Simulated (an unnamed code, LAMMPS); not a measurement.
# Energy and forces of rapidly quenched Fe77P23 (at. %) (66 atoms)

What does DFT give for rapidly quenched Fe77P23 (at. %) (66 atoms) as built?

Method: Kohn-Sham DFT, PBE, PAW (set soft_2), plane waves, in the unnamed code.

## Step 1: Starting point

The cell holds 66 atoms: 51 Fe and 15 P. Cell: a = 9.565 Å, b = 9.565 Å, c = 9.565 Å, α = 90.0°, β = 90.0°, γ = 90.0°. 66 atoms (51 Fe, 15 P) placed at random at 5.78 g/cm³, melted at 2200 K for 10 ps at fixed volume with the EAM Fe-P potential (Ackland et al., J. Phys.: Condens. Matter 16, S2629 (2004)). Quenched from 2200 K to 300 K at 300 K/ps and zero pressure, held 5 ps.

Limits known from the start: The quench rate of 300 K/ps far exceeds what a furnace or splat quench reaches, so expect more defects and frozen-in strain than in a real sample. The starting topology of bonds comes from the classical model, and needn't be the one that DFT or experiment would give.

## Step 2: The classical run that made the cell

A classical potential supplies the starting structure, since it reaches far longer times than DFT.

This step: classical MD, EAM Fe-P potential (Ackland et al., J. Phys.: Condens. Matter 16, S2629 (2004)) (LAMMPS 22 Jul 2025 - Update 4).

Contents of in.lmp:

```
# melt-quench of Fe51P15
units metal
atom_style atomic
boundary p p p
region box block 0 9.8358 0 9.8358 0 9.8358
create_box 2 box
mass 1 55.8450   # Fe
mass 2 30.9738   # P
create_atoms 1 random 51 316546 NULL overlap 1.75 maxtry 2000
create_atoms 2 random 15 316553 NULL overlap 1.75 maxtry 2000
pair_style eam/fs
pair_coeff * * FeP_mm.eam.fs Fe P
neigh_modify delay 0 every 1 check yes
thermo_style custom step time temp pe press density
thermo_modify norm yes
timestep 0.002
thermo 100
min_style cg
minimize 1e-4 1e-4 200 2000
reset_timestep 0
velocity all create 2200 316547 mom yes dist gaussian
fix lim all nve/limit 0.05
fix lan all langevin 2200 2200 0.2 316548 zero yes
thermo 500
run 1000 post no
unfix lim
unfix lan
thermo 833
fix md all nvt temp 2200 2200 0.2
run 5000 post no
unfix md
thermo 316
fix md all npt temp 2200 300 0.2 iso 0 0 2
run 3167 post no
unfix md
thermo 1250
fix md all npt temp 300 300 0.2 iso 0 0 2
run 2500 post no
unfix md
write_dump all custom glass.dump id type xs ys zs modify sort id
```

Run with:

```console
$ lmp -in in.lmp -log none -nocite
```

Numbers of over 12 decimals in the logs are rounded to 6 here.

What it wrote:

```text
LAMMPS (22 Jul 2025 - Update 4)
Created orthogonal box = (0 0 0) to (9.8358 9.8358 9.8358)
Created 51 atoms
Created 15 atoms
   Step          Time           Temp          PotEng         Press         Density
         0   0              0             -1.3264533      555104.36      5.7813374
        64   0.128          0             -3.3081633     -55330.045      5.7813374
Minimization stats:
  Stopping criterion = energy tolerance
  Energy initial, next-to-last, final =
     -1.32645329771605  -3.30784029584543  -3.30816334718944
  Force two-norm initial, final = 93.048363 0.67083092
  Iterations, force evaluations = 64 90
   Step          Time           Temp          PotEng         Press         Density
         0   0              2200          -3.3081633     -34581.354      5.7813374
       500   1              1966.1173     -3.0430889      30443.834      5.7813374
[... 5 lines left out ...]
      2499   4.998          2978.0373     -3.0604536      50921.506      5.7813374
      3332   6.664          2104.6796     -3.0629239      55788.254      5.7813374
      4165   8.33           2492.1577     -3.1179196      25237.838      5.7813374
      4998   9.996          2355.9431     -3.0577465      45185.921      5.7813374
      5831   11.662         2198.3603     -2.9912667      57806.663      5.7813374
[... 1 line left out ...]
   Step          Time           Temp          PotEng         Press         Density
[... 13 lines left out ...]
   Step          Time           Temp          PotEng         Press         Density
      9167   18.334         327.76916     -3.3999882     -16002.567      6.1503245
     10000   20             259.08593     -3.4092326      16123.273      6.322274
     11250   22.5           319.06547     -3.4119528      2798.1812      6.3153152
     11667   23.334         299.55394     -3.4229775      621.27768      6.287272
```

## Step 3: Plane-wave single point

One self-consistent run at the given positions yields energy and forces.

Contents of input.yaml:

```yaml
crystal:
  lattice:
    - [9.56456, 0.0, 0.0]
    - [0.0, 9.56456, 0.0]
    - [0.0, 0.0, 9.56456]
  atoms:
    - { symbol: Fe, position: [0.88667, 0.93701, 0.42306], spin: 2.2 }
    - { symbol: Fe, position: [0.35523, 0.68266, 0.33768], spin: 2.2 }
    - { symbol: Fe, position: [0.18211, 0.38612, 0.97616], spin: 2.2 }
    - { symbol: Fe, position: [0.75918, 0.48522, 0.45432], spin: 2.2 }
    - { symbol: Fe, position: [0.24113, 0.13633, 0.43252], spin: 2.2 }
    - { symbol: Fe, position: [0.83944, 0.53684, 0.76147], spin: 2.2 }
    - { symbol: Fe, position: [0.45742, 0.03083, 0.06265], spin: 2.2 }
    - { symbol: Fe, position: [0.07995, 0.75824, 0.27737], spin: 2.2 }
    - { symbol: Fe, position: [0.28669, 0.23602, 0.17829], spin: 2.2 }
    - { symbol: Fe, position: [0.98065, 0.40105, 0.56715], spin: 2.2 }
    - { symbol: Fe, position: [0.67161, 0.07607, 0.52928], spin: 2.2 }
    - { symbol: Fe, position: [0.99224, 0.14291, 0.55553], spin: 2.2 }
    - { symbol: Fe, position: [0.75087, 0.30513, 0.63656], spin: 2.2 }
    - { symbol: Fe, position: [0.4097, 0.51138, 0.05927], spin: 2.2 }
    - { symbol: Fe, position: [0.72049, 0.34876, 0.92135], spin: 2.2 }
    - { symbol: Fe, position: [0.946, 0.29253, 0.81466], spin: 2.2 }
    - { symbol: Fe, position: [0.46117, 0.11062, 0.31571], spin: 2.2 }
    - { symbol: Fe, position: [0.09164, 0.50044, 0.75117], spin: 2.2 }
    - { symbol: Fe, position: [0.86625, 0.2369, 0.35048], spin: 2.2 }
    - { symbol: Fe, position: [0.8133, 0.07257, 0.72494], spin: 2.2 }
    - { symbol: Fe, position: [0.00332, 0.90133, 0.68875], spin: 2.2 }
    - { symbol: Fe, position: [0.03436, 0.34494, 0.17342], spin: 2.2 }
    - { symbol: Fe, position: [0.43693, 0.19737, 0.57929], spin: 2.2 }
    - { symbol: Fe, position: [0.14959, 0.87269, 0.47594], spin: 2.2 }
    - { symbol: Fe, position: [0.95232, 0.50722, 0.99736], spin: 2.2 }
    - { symbol: Fe, position: [0.77985, 0.41518, 0.17742], spin: 2.2 }
    - { symbol: Fe, position: [0.44007, 0.29347, 0.93273], spin: 2.2 }
    - { symbol: Fe, position: [0.19132, 0.53351, 0.18963], spin: 2.2 }
    - { symbol: Fe, position: [0.85713, 0.2041, 0.08482], spin: 2.2 }
    - { symbol: Fe, position: [0.38303, 0.3903, 0.33916], spin: 2.2 }
    - { symbol: Fe, position: [0.9592, 0.68246, 0.56122], spin: 2.2 }
    - { symbol: Fe, position: [0.14101, 0.34418, 0.39067], spin: 2.2 }
    - { symbol: Fe, position: [0.33718, 0.77265, 0.0918], spin: 2.2 }
    - { symbol: Fe, position: [0.71245, 0.05382, 0.24356], spin: 2.2 }
    - { symbol: Fe, position: [0.28977, 0.42982, 0.59007], spin: 2.2 }
    - { symbol: Fe, position: [0.60927, 0.83142, 0.04366], spin: 2.2 }
    - { symbol: Fe, position: [0.16621, 0.58775, 0.44946], spin: 2.2 }
    - { symbol: Fe, position: [0.0442, 0.07733, 0.26895], spin: 2.2 }
    - { symbol: Fe, position: [0.54705, 0.46699, 0.79366], spin: 2.2 }
    - { symbol: Fe, position: [0.69263, 0.06784, 0.96392], spin: 2.2 }
    - { symbol: Fe, position: [0.57306, 0.93828, 0.78036], spin: 2.2 }
    - { symbol: Fe, position: [0.28474, 0.94244, 0.26807], spin: 2.2 }
    - { symbol: Fe, position: [0.80344, 0.82392, 0.88854], spin: 2.2 }
    - { symbol: Fe, position: [0.62273, 0.28519, 0.38799], spin: 2.2 }
    - { symbol: Fe, position: [0.17413, 0.25614, 0.72169], spin: 2.2 }
    - { symbol: Fe, position: [0.56801, 0.27222, 0.13843], spin: 2.2 }
    - { symbol: Fe, position: [0.8785, 0.92692, 0.13029], spin: 2.2 }
    - { symbol: Fe, position: [0.74169, 0.84472, 0.63318], spin: 2.2 }
    - { symbol: Fe, position: [0.43765, 0.94355, 0.50915], spin: 2.2 }
    - { symbol: Fe, position: [0.95942, 0.55237, 0.30981], spin: 2.2 }
    - { symbol: Fe, position: [0.66374, 0.55509, 0.00375], spin: 2.2 }
    - { symbol: P, position: [0.22442, 0.03971, 0.63959] }
    - { symbol: P, position: [0.75344, 0.71778, 0.43724] }
    - { symbol: P, position: [0.014, 0.69958, 0.82667] }
    - { symbol: P, position: [0.58839, 0.18339, 0.76499] }
    - { symbol: P, position: [0.35988, 0.69875, 0.56682] }
    - { symbol: P, position: [0.31587, 0.48259, 0.82083] }
    - { symbol: P, position: [0.94415, 0.05349, 0.91063] }
    - { symbol: P, position: [0.53898, 0.4258, 0.55326] }
    - { symbol: P, position: [0.83795, 0.69131, 0.117] }
    - { symbol: P, position: [0.51332, 0.86452, 0.25333] }
    - { symbol: P, position: [0.55989, 0.51114, 0.26033] }
    - { symbol: P, position: [0.64028, 0.68779, 0.78656] }
    - { symbol: P, position: [0.26119, 0.15556, 0.94094] }
    - { symbol: P, position: [0.12219, 0.88464, 0.09209] }
    - { symbol: P, position: [0.37765, 0.85025, 0.87929] }
magnetization:
  spin_polarized: true
kpoints:
  mp_grid: { grid: [2, 2, 2] }
hamiltonian:
  xc: pbe
scf:
  occupations: { method: methfessel_paxton, width: 0.15 }
  lower_state_search: "off"
output:
  forces: true
  stress: true
  populations: true
  dos:
    method: { smearing: { sigma: 0.1 } }
    de: 0.1
    projected: { site_lists: { Fe: [Fe], P: [P] } }
  eigenvalues: true
  write_density: true
  write_potential: true
  volumetric_format: npy
```

Run with:

```console
$ dft run input.yaml --threads 8 --pin off --max-ram 15872MiB --backend cpu --events-out ev --progress --plain --runs-dir out
```

What it wrote:

```text
Engine: dft, x86_64-unknown-linux-gnu
Pseudopotentials: kind: paw
Pseudopotential: Fe, paw, valence charge 16, recommended cutoff 420 eV (normal), Fe.paw
Pseudopotential: P, paw, valence charge 5, recommended cutoff 420 eV (normal), P.paw
[... 5 lines on functional and potentials left out ...]
Crystal: 66 atoms, lattice volume = 874.974 Å³
Basis set: ecut = 420 eV, 17071 PW (Γ), exchange–correlation on 128×128×128 points (8 copies of the dense FFT grid, shifted against one another)
Bands: 602, of which v1, the nominal top of the filled ones, is band 446 counted from 1 (445 counted from 0)
Symmetry: 1 space group operations
Space group: P1 (ITA 1), of the structure as read, at distance tolerance 9.6e-5 Å
Magnetic group: BNS 1.1 (UNI 1), of the structure as read, at distance tolerance 9.6e-5 Å
k-points: 8
[... 5 lines on functional and potentials left out ...]
Initial density: superposition of atomic densities (chi_scale 0.1, normalization cell)
Starting moments: Σ|m| = 112.2 μB on 51 of 66 sites
Initial wavefunctions: pseudopotential atomic-orbital guess
Functional: x = pbe(κ = 0.804, μ = 0.219515), c = pbe(β = 0.066725)
SCF iter   1: F=—  HF=-239849.048343 eV  |F-HF|=—  |Δ(HF+E_count)|=         —  Δρ=5.91e-2 (↑3.52e-2 ↓5.91e-2)  dr2=2.77e2  dr2_m=6.11e0  M=102.072 μB ∫|m|=106.475 μB  β_m=0.30  ethr=3.10e-3  ⟨swp⟩=5.6  Hψ=34854  notcnv=0  defer=99
preconditioner: auto → Kerker (q_TF=auto, 2.737 Å⁻¹)  [metal: Δε(μ)=0.001 eV  Ē_g=6.617 eV  σ=0.150 eV  W_gap=0.01  n_scr=304 (ndim 8)  ℏωp=27.6 eV  f_vac=0.003  D(μ)=71.15/eV (n_scr^D=846)]
spin=Collinear: Kerker preconditioning applied to the charge; magnetization (m = ρ↑ − ρ↓) channel mixes plain (no charge-response kernel on spin).
SCF iter   2: F=—  HF=-239847.271432 eV  |F-HF|=—  |Δ(HF+E_count)|=    1.78e0  S|Δr|=    0.00e0  Δρ=7.98e-2 (↑6.84e-2 ↓7.98e-2)  dr2=2.09e2  dr2_m=5.72e0  M=95.075 μB ∫|m|=99.959 μB  β_m=0.30  ethr=3.10e-3  ⟨swp⟩=3.2  Hψ=15266  notcnv=0  defer=1455
SCF iter   3: F=—  HF=-239844.994738 eV  |F-HF|=—  |Δ(HF+E_count)|=    2.28e0  S|Δr|=    0.00e0  Δρ=6.89e-2 (↑4.07e-2 ↓6.89e-2)  dr2=2.62e2  dr2_m=3.87e0  M=101.874 μB ∫|m|=107.799 μB  β_m=0.30  ethr=3.10e-3  ⟨swp⟩=3.8  Hψ=23282  notcnv=0  defer=1449
SCF iter   4: F=—  HF=-239836.078642 eV  |F-HF|=—  |Δ(HF+E_count)|=    8.92e0  S|Δr|=    0.00e0  Δρ=4.41e-2 (↑2.62e-2 ↓4.41e-2)  dr2=5.60e1  dr2_m=2.84e0  M=103.391 μB ∫|m|=109.662 μB  β_m=0.30  ethr=3.10e-3  ⟨swp⟩=3.0  Hψ=23576  notcnv=0  defer=1428
SCF iter   5: F=—  HF=-239835.286790 eV  |F-HF|=—  |Δ(HF+E_count)|=   7.92e-1  S|Δr|=    0.00e0  Δρ=3.83e-2 (↑2.46e-2 ↓3.83e-2)  dr2=3.77e1  dr2_m=2.15e0  M=103.706 μB ∫|m|=110.307 μB  β_m=0.30  ethr=3.10e-3  ⟨swp⟩=3.4  Hψ=18675  notcnv=0  defer=1427
SCF iter   6: F=—  HF=-239834.324164 eV  |F-HF|=—  |Δ(HF+E_count)|=   9.63e-1  S|Δr|=    0.00e0  Δρ=1.77e-2 (↑1.77e-2 ↓1.51e-2)  dr2=3.76e0  dr2_m=1.63e0  M=105.512 μB ∫|m|=112.551 μB  β_m=0.30  ethr=3.10e-3  ⟨swp⟩=3.2  Hψ=10770  notcnv=0  defer=1429
SCF iter   7: F=—  HF=-239834.502926 eV  |F-HF|=—  |Δ(HF+E_count)|=   1.79e-1  S|Δr|=    0.00e0  Δρ=1.69e-2 (↑1.39e-2 ↓1.69e-2)  dr2=3.01e0  dr2_m=1.43e0  M=106.119 μB ∫|m|=113.501 μB  β_m=0.30  ethr=4.22e-4  ⟨swp⟩=2.4  Hψ=11528  notcnv=0  defer=1411
SCF iter   8: F=—  HF=-239834.545606 eV  |F-HF|=—  |Δ(HF+E_count)|=   4.27e-2  S|Δr|=    0.00e0  Δρ=1.38e-2 (↑1.38e-2 ↓1.31e-2)  dr2=3.43e0  dr2_m=8.41e-1  M=106.580 μB ∫|m|=114.319 μB  β_m=0.30  ethr=3.38e-4  ⟨swp⟩=2.6  Hψ=13384  notcnv=0  defer=1414
SCF iter   9: F=—  HF=-239834.554052 eV  |F-HF|=—  |Δ(HF+E_count)|=   8.45e-3  S|Δr|=    0.00e0  Δρ=9.91e-3 (↑9.91e-3 ↓9.57e-3)  dr2=3.13e-1  dr2_m=7.03e-1  M=107.129 μB ∫|m|=115.122 μB  β_m=0.30  ethr=3.38e-4  ⟨swp⟩=1.6  Hψ=9125  notcnv=0  defer=1412
SCF iter  10: F=—  HF=-239834.633390 eV  |F-HF|=—  |Δ(HF+E_count)|=   7.93e-2  S|Δr|=    0.00e0  Δρ=8.62e-3 (↑8.62e-3 ↓8.27e-3)  dr2=2.67e-1  dr2_m=5.27e-1  M=107.581 μB ∫|m|=115.761 μB  β_m=0.30  ethr=3.51e-5  ⟨swp⟩=2.2  Hψ=11333  notcnv=0  defer=1410
[...]
spin-set hold released at iteration 13 (site moments contracting): the magnetisation degrees of freedom join the quasi-Newton model from the next iteration; the mixer history was flushed
[...]
SCF iter  29: F=—  HF=-239834.851186 eV  |F-HF|=—  |Δ(HF+E_count)|=   1.07e-7  S|Δr|=    0.00e0  Δρ=2.42e-5 (↑2.42e-5 ↓2.38e-5)  dr2=1.07e-5  dr2_m=2.66e-6  M=110.615 μB ∫|m|=119.729 μB  β_m=0.48  ethr=3.55e-9  ⟨swp⟩=1.0  Hψ=8224  notcnv=0  defer=1408
SCF iter  30: F=—  HF=-239834.851190 eV  |F-HF|=—  |Δ(HF+E_count)|=   4.36e-6  S|Δr|=    0.00e0  Δρ=6.44e-5 (↑3.11e-5 ↓6.44e-5)  dr2=9.50e-5  dr2_m=3.44e-6  M=110.614 μB ∫|m|=119.728 μB  β_m=0.34  ethr=1.20e-9  ⟨swp⟩=2.0  Hψ=15200  notcnv=0  defer=1408  recentre
SCF iter  31: F=—  HF=-239834.851187 eV  |F-HF|=—  |Δ(HF+E_count)|=   2.82e-6  S|Δr|=    0.00e0  Δρ=2.68e-5 (↑1.57e-5 ↓2.68e-5)  dr2=1.57e-5  dr2_m=9.34e-7  M=110.614 μB ∫|m|=119.727 μB  β_m=0.27  ethr=1.20e-9  ⟨swp⟩=2.0  Hψ=15105  notcnv=0  defer=1408
SCF iter  32: F=—  HF=-239834.851187 eV  |F-HF|=—  |Δ(HF+E_count)|=   4.34e-7  S|Δr|=    0.00e0  Δρ=8.27e-6 (↑5.15e-6 ↓8.27e-6)  dr2=5.57e-7  dr2_m=2.75e-7  M=110.614 μB ∫|m|=119.726 μB  β_m=0.44  ethr=1.20e-9  ⟨swp⟩=1.8  Hψ=8578  notcnv=0  defer=1408
SCF iter  33: F=—  HF=-239834.851187 eV  |F-HF|=—  |Δ(HF+E_count)|=   7.33e-8  S|Δr|=    0.00e0  Δρ=8.89e-6 (↑5.80e-6 ↓8.89e-6)  dr2=1.71e-6  dr2_m=1.24e-7  M=110.613 μB ∫|m|=119.726 μB  β_m=0.44  ethr=6.25e-11  ⟨swp⟩=2.0  Hψ=11261  notcnv=0  defer=1408
SCF iter  34: F=—  HF=-239834.851187 eV  |F-HF|=—  |Δ(HF+E_count)|=   1.05e-9  S|Δr|=    0.00e0  Δρ=7.93e-6 (↑5.79e-6 ↓7.93e-6)  dr2=1.82e-6  dr2_m=7.90e-8  M=110.613 μB ∫|m|=119.725 μB  β_m=0.43  ethr=6.25e-11  ⟨swp⟩=2.0  Hψ=12927  notcnv=0  defer=1408
SCF iter  35: F=—  HF=-239834.851187 eV  |F-HF|=—  |Δ(HF+E_count)|=   5.36e-8  S|Δr|=    0.00e0  Δρ=9.18e-6 (↑5.40e-6 ↓9.18e-6)  dr2=2.41e-6  dr2_m=5.75e-8  M=110.613 μB ∫|m|=119.725 μB  β_m=0.30  ethr=6.25e-11  ⟨swp⟩=2.0  Hψ=11190  notcnv=0  defer=1408
SCF iter  36: F=—  HF=-239834.851187 eV  |F-HF|=—  |Δ(HF+E_count)|=   8.73e-8  S|Δr|=    0.00e0  Δρ=2.49e-6 (↑2.49e-6 ↓2.04e-6)  dr2=1.14e-7  dr2_m=1.71e-8  M=110.613 μB ∫|m|=119.725 μB  β_m=0.37  ethr=6.25e-11  ⟨swp⟩=2.0  Hψ=10981  notcnv=0  defer=1408
SCF iter  37: F=—  HF=-239834.851187 eV  |F-HF|=—  |Δ(HF+E_count)|=   2.68e-8  S|Δr|=    0.00e0  Δρ=4.81e-6 (↑2.89e-6 ↓4.81e-6)  dr2=6.30e-7  dr2_m=1.83e-8  M=110.613 μB ∫|m|=119.725 μB  β_m=0.28  ethr=1.12e-11  ⟨swp⟩=15.0  Hψ=66234  notcnv=0  recentre
SCF iter  38: F=-239834.851187 eV  HF=-239834.851187 eV  |F-HF|=7.45e-8  |Δ(HF+E_count)|=   1.68e-8  S|Δr|=    0.00e0  Δρ=1.98e-6 (↑1.28e-6 ↓1.98e-6)  dr2=8.21e-8  dr2_m=6.66e-9  M=110.613 μB ∫|m|=119.725 μB  ethr=1.12e-11  ⟨swp⟩=5.2  Hψ=47314  notcnv=0
SCF 1 converged in 38 iterations: F = -239834.851187 eV  dr2 = 8.21e-8
  greatest PAW one-centre occupation: 1.003 electrons in one spin orbital (limit 2), on the Fe atom at site 48 (counted from 0), in its partial waves of l = 1
this state was not tested for a lower state beside it, because cold or Methfessel-Paxton smearing, or corrected tetrahedra, fill the levels in a way that the test cannot read (fill_not_monotonic; see scf.lower_state_search)
SCF converged after 38 iterations
Magnetization: 110.6129 μB (500.8064 up, 390.1936 down)
Absolute magnetization: 119.7393 μB (∫|ρ↑−ρ↓|, with the PAW one-centre terms)
Spin contamination: 2.7722 ħ² per cell (⟨S²⟩ above its minimum at these occupations)
Per-site moments (μB) at R_I (Å): [(2.654441, 1.013687), (2.020917, 0.906456), (1.821150, 0.893832), (1.870428, 0.920288), (1.855326, 0.903937), (2.329536, [...]
Free energy (F): -239834.851187 eV
Harris-Foulkes:  -239834.851187 eV  (|F-HF|=7.45e-8)
Internal energy: -239834.849303 eV  (E = F + TS)
E sigma→0 (E₀):  -239834.850716 eV
Entropy (-TS):   -0.001884 eV (-0.029 meV/atom)
Fermi energy:    14.743669 eV
Step filling:    the computed levels leave a gap of 0.0019 eV = 0.0 smearing widths at the electron count; against every level under it full and every level over it empty, smearing changes F+E_penalty+E_count by -0.843 meV and its σ→0 estimate by -0.372 meV
--- Per-component energies (eV) ---
  E_band       = -13399.045668
  E_kinetic    = 18915.289666
  E_local      = -158639.445439  (includes V_loc(G=0)·N_el)
  E_nonlocal   = 11700.325821
  E_hartree    = 69331.020313
  E_xc         = -6912.921172
  E_vxc        = -8624.987128  (∫ρ·V_xc dr)
  E_paw        = -78256.098748  (= ΣΔE_a)
  E_vpaw       = -15412.322401  (= ΣTr[D̂ρ^β])
  E_aug_tail   = 0.043709  (compensation charges beyond the density's cutoff)
  E_ewald      = -95973.063454
  E_smearing   = -0.001884  (= −TS)
  E_closure    = 0.000000  (closes the sum)
  Σ components = -239834.851187   (vs F -239834.851187, Δ=0.00e0)
--- Forces (eV/Å), atoms counted from 1 ---
  atom   1  Fe    -0.42386817    -0.21986230     0.23682795
  atom   2  Fe     1.21099539     0.51736927    -0.81988495
  atom   3  Fe    -0.30116805    -0.81121421    -0.02742007
  atom   4  Fe    -0.16603288     0.68172607    -0.13314585
  atom   5  Fe     0.05352849     0.13392983    -0.22511108
  atom   6  Fe    -0.95559029     0.54517540    -0.38478642
  atom   7  Fe    -0.87863578    -0.00274662    -0.43717964
  atom   8  Fe    -0.29556005     0.75819565    -0.49017524
  atom   9  Fe    -0.56010730    -0.05473219    -0.91091918
  atom  10  Fe    -0.28153800     0.44655277    -0.81901956
  atom  11  Fe    -0.28111656    -0.29723447    -1.12263878
  atom  12  Fe     0.50345256    -0.46256344    -0.00656359
  atom  13  Fe    -0.29856682     0.41026502    -0.12674624
  atom  14  Fe     0.10812960     0.07330021     0.10150581
[...]
atom  65  P      0.27225722     0.48604285     0.38038538
  atom  66  P      0.95034011     0.42552488     0.61883669
  max |Σ_I F_I| component: 4.40e-5 eV/Å
--- Stress (GPa, compression-positive) ---
       -4.254848       0.544953      -0.404669
        0.544953      -6.182469       0.053765
       -0.404669       0.053765      -4.096653
  P = ⅓ Tr σ = -4.8447 GPa (-48.447 kbar)
--- Band table (eV; the first three rows and the last of 16) ---
  k-point 0 ↑: bands = ["-73.8670", "-73.6862", "-73.6807", "-73.6716", [... 586 levels ...], "22.6367", "22.7183", "22.8104", "22.8545", "22.8771", "22.9633", "23.0268", "23.1062", "23.1639", "23.2297", "23.3052", "23.4322"]
[...]
--- Löwdin populations: 66 sites ---
  site symbol       q [e]    m [muB]
     0     Fe     15.6453     2.7096
     1     Fe     15.6383     2.1089
     2     Fe     15.7572     1.8884
[...]
65      P      5.2395    -0.1749
  spilling = 0.012469 (of n_electrons = 891.000000)
```

Elapsed: 3.7 min, on 8 threads of Intel Xeon 6975P-C (Granite Rapids), shared host; peak memory 11 GiB.

Reading the cycles: dr2 is the Hartree energy of the density residual (eV), the measure of convergence; HF is the Harris–Foulkes estimate of the energy, which meets the free energy F at convergence.

The program notes that it cut back its work space to fit the memory limit and the stability of the SCF solution was not settled.

Numbers from this run:

```yaml
free_energy: -239834.8512 eV
free_energy_per_atom: -3633.8614 eV/atom
scf_cycles: 38
pressure: -4.845 GPa
r_m_s_force_component: 0.5579 eV/Å
longest_force: 1.979 eV/Å
fermi_energy: 14.74 eV
levels_partly_filled_by_over_2_per_cent: 117
total_moment: 110.6 μB
absolute_moment: 119.7 μB
spilling_of_the_projection: 0.01247
```

Neighbours are counted within 3.38 Å (Fe-Fe), 3.18 Å (Fe-P).

Length of the force by element and coordination:

| element | coordination | atoms | mean length of the force (eV/Å) | spread | least | most |
| --- | --- | --- | --- | --- | --- | --- |
| Fe | all | 51 | 0.917 | 0.411 | 0.165 | 1.98 |
| Fe | 10 | 3 | 0.591 | 0.0579 | 0.540 | 0.672 |
| Fe | 11 | 7 | 1.02 | 0.332 | 0.714 | 1.58 |
| Fe | 12 | 14 | 0.929 | 0.397 | 0.165 | 1.55 |
| Fe | 13 | 19 | 0.965 | 0.474 | 0.267 | 1.98 |
| Fe | 14 | 8 | 0.809 | 0.317 | 0.393 | 1.34 |
| P | all | 15 | 0.766 | 0.302 | 0.194 | 1.26 |
| P | 4 | 1 | 1.21 | 0 | 1.21 | 1.21 |
| P | 5 | 4 | 0.798 | 0.245 | 0.487 | 1.15 |
| P | 6 | 1 | 0.823 | 0 | 0.823 | 0.823 |
| P | 7 | 5 | 0.605 | 0.194 | 0.248 | 0.837 |
| P | 8 | 3 | 0.760 | 0.437 | 0.194 | 1.26 |
| P | 9 | 1 | 0.953 | 0 | 0.953 | 0.953 |

[end of part 1 of 2]

[Logs are printed without paths, hosts, clocks, repeated set-up lines and the standing remarks that a program may print on its own settings, such as how far it seeks lower states.]

[Hosts, paths, dates, database ids (printed as entryN), source tags and the programs' standing remarks are cut or masked in the printed files.]
